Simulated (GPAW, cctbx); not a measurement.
# CO2: deformation density and structure factors from DFT

Question: by how much does bonding change the X-ray structure factors of CO2, how firmly does DFT give the change, and what does a routine refinement make of it?

The structure was built from the rutile structure type, with a starting volume within about 10 % of a database entry's, and then relaxed; it need not be the stable form. All numbers below are calculated.

### 1. Relax the structure

The density hangs on the geometry, so cell and atoms are relaxed first, with the symmetry held. The cutoff is set higher than for the density because stress converges slowly with plane waves.

Settings: GPAW 26.7.0, PBE, 670 eV, 5×3×3 k-points (along the axes of the calculation cell), Fermi–Dirac width 0.05 eV, BFGS to 0.03 eV/Å.

```text
cell
1.0
     0.000000000    0.000000000    2.910054710
     4.409173803    0.000000000    0.000000000
     0.000000000    4.409173803    0.000000000
C O
2 4
Direct
0.000000000 0.000000000 0.000000000
0.500000000 0.500000000 0.500000000
0.000000000 0.304000000 0.304000000
0.000000000 0.696000000 0.696000000
0.500000000 0.196000000 0.804000000
0.500000000 0.804000000 0.196000000
```

```console
$ OMP_NUM_THREADS=1 mpirun -n 4 gpaw python run.py > gpaw.log
```

```text
BFGS:    0      -29.731110        3.636309
BFGS:    1      -30.122932        3.828987
BFGS:    2      -31.177751        4.330201
BFGS:    3      -32.128088        4.684214
...
BFGS:   22      -38.171231        0.166925
BFGS:   23      -38.182901        0.033196
BFGS:   24      -38.183431        0.002777
cell  2.1438 5.1542 5.1542  90.00 90.00 90.00
volume 56.953 A^3, largest force 0.002 eV/A, largest stress 0.04 GPa
```

The cell moved far, while the k-mesh and basis were chosen for the start, so the final shape may be somewhat biased.

After 24 steps the volume has changed by +0.7 % and the energy by -8.452 eV; the largest stress left is 0.04 GPa. With N, O or F the basis is still incomplete for stress at this cutoff, so the printed stress understates the error and the volume may be off by a per cent or two. It took 2.1 min on 4 cores of Arm Neoverse N1 (shared host), peak memory 0.8 GiB.

Relaxed structure: P4_2/mnm (no. 136), a = 5.1542 Å, b = 5.1542 Å, c = 2.1438 Å, α = 90.00°, β = 90.00°, γ = 90.00°.

| atom | mult. | x | y | z |
| --- | --- | --- | --- | --- |
| O1 | 4 | 0.3627 | 0.3627 | 0 |
| C1 | 2 | 0 | 0 | 0 |

### 2. The all-electron density

X-rays see the whole electron density, so the PAW density is rebuilt with its core regions. Subtracting spherical free atoms from the same code cancels the cores and leaves the deformation density Δρ, the part due to bonding.

Settings: PBE, 550 eV, 9×4×4 k-points (along the axes of the calculation cell), Fermi–Dirac width 0.05 eV; primitive cell of 6 atoms.

```console
$ OMP_NUM_THREADS=1 mpirun -n 4 gpaw python run.py > gpaw.log
```

```text
|iter:   1|       0s |  -40.289383 | +0.21 |       |
|iter:   2|       1s |  -39.489264 | -1.82 | -0.86 |
|iter:   3|       2s |  -37.510734 | -1.15 | -0.91 |
...
|iter:   7|       6s |  -37.512122c| -5.94 | -3.21 |
|iter:   8|       7s |  -37.512122c| -7.28 | -3.98 |
|iter:   9|       8s |  -37.512122c| -7.83c| -4.87c|
```

```text
grid (24, 56, 56)  electrons 44.000  moved by bonding 1.300 e
deformation density beyond 0.5 A of the nuclei: max 0.393, min -0.353 e/A^3
atom        x       y       z   Voronoi charge  moment
O 1    0.0000  0.3627  0.3627     -0.139       0.00
O 2    0.0000  0.6373  0.6373     -0.139       0.00
O 3    0.5000  0.1373  0.8627     -0.139       0.00
O 4    0.5000  0.8627  0.1373     -0.139       0.00
C 5    0.0000  0.0000  0.0000      0.278       0.00
C 6    0.5000  0.5000  0.5000      0.278       0.00
mean inner potential of superposed free atoms 11.369 V
total magnetic moment 0.000 muB
```

Deformation density in a plane through the shortest contact of the O atom at the origin, in 0.01 e/Å³ (clipped at ±99); x from -1.6 to 3.1 Å, y from 2.4 down to -2.4 Å:

```text
 22   2  -8  -6  19  29   2  -8  -7  -3   1   2   0  -4  -7  -8
 33   7  -9  -7  13  21  -2  -4  -6  -4  17  13   5   0  -2  -4
  .   .  30  20   .   .   .  29  21   .   .  21   2  -1  -2  -2
  .   .  21  11   .   .   .  14   8   .   .  -8  -7  -5  -3  -1
  4  -7  -8  -7  13  33   8 -12  -8  22  36   4  -9  -8  -4   3
 -1  -4  -7  -8   3   .  -4   0  -1   2   .  -5   4   4   .   .
 -2  -2  -2   1   .   .   .  37  27   .   .   .  33  27   .   .
 -3  -2   1   8  29   . -11   5   1  -3   .  -1   0  -1   .   .
 -6  -4  -1   3   5   1  -6  -8  -7  14  38  11 -11  -9  17  32
-16 -13  -6  -2  -1  -2  -3  -5  -7 -14   .   .  14  11   .   .
  . -27 -12  -5  -3  -2  -2   0   5   .   .   .  31  24   .   .
  . -13 -10  -7  -4  -4  -2   1   7  17  12  -6  -5  -5   4  23
 -7  -4 -10 -10  -8  -8  -6  -3   1   2   0  -4  -8  -8  11  33
```

Atoms in or within 0.15 Å of the plane: O (1.6, -1.5), O (0.0, 0.0), O (-1.6, 1.5), O (2.9, 0.0), O (1.4, 1.5), C (3.0, -1.5), C (1.5, 0.0), C (-0.1, 1.5) Å. Dots mark points within about 0.45 Å of a nucleus; large values next to them are atomic features.

O gains most (-0.14 e) and C loses most (+0.28 e), as electronegativity suggests. Such charges fall far short of formal ones, since overlapping free atoms already put density on their neighbours. Along the shortest contact from the O atom at the map's origin, O–C at 1.47 Å, Δρ is +0.37 e/Å³ at the midpoint and highest, +0.39, 0.62 Å from O (points within 0.5 Å of a nucleus left out): a bond charge, the mark of covalency, pulled towards O. At the midpoints of other shortest contacts it is -0.13 (O–O, 2.00 Å) and -0.13 (C–C, 2.14 Å) e/Å³. Point values carry grid noise of about 0.01 e/Å³. The run needed 9 iterations, 15 s.

### 3. From the density to structure factors

The Fourier components of Δρ, added to those of the free atoms, give the static X-ray structure factors; the Mott–Bethe relation turns them into the Fourier components V of the potential that fast electrons feel.

```text
static structure factors of the conventional cell: F in electrons, V (Mott-Bethe) in volts
   h  k  l      d  |F| table  |F| free   |F| DFT   change   |V| free  |V| DFT  change %
   1  1  0  3.6446    20.339    20.249    20.217   -0.032     5.649    5.683      0.6
   2  0  0  2.5771     3.750     3.779     3.560   -0.218     1.757    1.874      6.6
   2  1  0  2.3050    16.030    15.929    16.552    0.623     3.459    3.193     -7.7
   1  0  1  1.9794     6.558     6.476     7.078    0.602     0.736    0.546    -25.8
   1  1  1  1.8478    10.384    10.338    10.810    0.472     2.234    2.104     -5.8
   2  2  0  1.8223     5.844     5.859     5.913    0.054     1.844    1.830     -0.8
   3  1  0  1.6299     3.962     3.924     3.961    0.037     0.381    0.373     -2.1
   2  1  1  1.5698     6.273     6.286     6.410    0.124     1.770    1.745     -1.4
   3  2  0  1.4295     7.250     7.249     7.657    0.408     1.540    1.473     -4.4
   2  2  1  1.3885    13.206    13.214    13.294    0.081     2.797    2.784     -0.4
   3  0  1  1.3407    15.191    15.222    15.500    0.278     3.473    3.432     -1.2
   3  1  1  1.2975     5.006     5.016     4.918   -0.098     1.051    1.064      1.3
   4  0  0  1.2886     7.866     7.874     7.795   -0.079     1.417    1.428      0.7
   4  1  0  1.2501     2.784     2.791     2.621   -0.170     0.581    0.602      3.7
```

The largest X-ray change is +0.62 e on 210, 3.9 % of |F|. For electrons V goes as (Z − F)/g², so a change of F counts against Z − F, which is small at low angle and wherever the atoms' terms cancel: |V| of 101 moves by -25.8 % (0.74 to 0.55 V) against +9.3 % in |F|. The tabulated Hartree–Fock atoms differ from the free DFT atoms by up to 0.10 e, so the choice of reference atom matters too.

### 4. Which functional?

The same geometry is run with other functionals, to see whether the bonding signal is larger than the spread between approximations. Free atoms are LDA for LDA and PBE otherwise; meta-GGAs and hybrids keep PBE cores. Any other changed setting is in the row's label.

```
   run  ΔF 210 (e)  ΔF 101 (e)  ΔF 111 (e)  q(O) (e)  moved (e)  time
   PBE      +0.623      +0.602      +0.472    -0.139      1.300  15 s
   LDA      +0.590      +0.574      +0.441    -0.136      1.236  14 s
r2SCAN      +0.671      +0.695      +0.489    -0.163      1.407  30 s
```

At the base's settings ΔF(210) spans +0.590 to +0.671 e, a spread of 13 % of the PBE value; over the three listed reflections the spread is at most 20 %, so sign and size hold across the functionals. Times are from shared hosts.

### 5. What a spherical-atom refinement makes of it

Routine crystallography fits spherical atoms. To see the bias, intensities are simulated from tabulated atoms plus the DFT change ΔF, so that bonding alone can misfit (2464 reflections of the full sphere, merged to the counts below, to 0.45 Å, 1.5 % proportional noise plus counting noise, assumed isotropic U as listed, Δρ smeared by the mean U) and refined with cctbx over different ranges.

| range | data | R1 | GooF | U O1 (true 0.0068) | U C1 (true 0.0072) | largest shift (Å) | Δρ max, min (e/Å³) |
| --- | --- | --- | --- | --- | --- | --- | --- |
| all data | 208 | 0.0175 | 4.48 | 0.0069 | 0.0074 | 0.0013 | 0.38, -0.34 |
| low resolution, d > 0.84 | 38 | 0.0231 | 8.39 | 0.0086 | 0.0099 | 0.0030 | 0.12, -0.35 |
| high order, d < 0.75 | 158 | 0.0113 | 2.11 | 0.0069 | 0.0074 | 0.0007 | 0.15, -0.20 |
| occupancies free, d > 0.7 | 60 | 0.0217 | 7.22 | 0.0075 | 0.0067 | 0.0031 | 0.29, -0.26 |

With all data GooF is 4.48, so the misfit of spherical atoms stands above the noise; the top residual peak lies 0.41 Å from O and 1.77 Å from C. U of C1 is off by +38 % at low resolution and by +3 % from high-order data. Those still misfit (GooF 2.11): compact aspherical density near the nuclei scatters to high angle, so the cut doesn't remove it. With O1 held at 1 and the scale free, the other occupancies refine to C1 0.963(0.015), within three s.u. of full.

### 6. Answer

Bonding moves 1.30 e in the primitive cell of CO2 and changes the structure factors of the conventional cell in the table above by at most 0.62 e (210, 3.9 %), and among reflections above 2 % of the strongest by up to 9.3 % (101). The shortest bond, O–C, has Δρ = +0.37 e/Å³ at its midpoint, a covalent bond charge. At the base's settings ΔF(210) spans +0.590 to +0.671 e, a spread of 13 % of the PBE value; over the three listed reflections the spread is at most 20 %, so sign and size hold across the functionals. With all data GooF is 4.48, so the misfit of spherical atoms stands above the noise. Limits: static density, frozen cores, no spin–orbit coupling; the cell was relaxed below the cutoff at which stress converges for N, O or F.

[Outputs are excerpts: Python notices, other lines and further rows are left out; steps that failed or that the build refused (PBEsol, TPSS) are not shown.]

[Logs are printed without paths, hosts, clocks, repeated set-up lines and the standing remarks that a program may print on its own settings, such as how far it seeks lower states.]
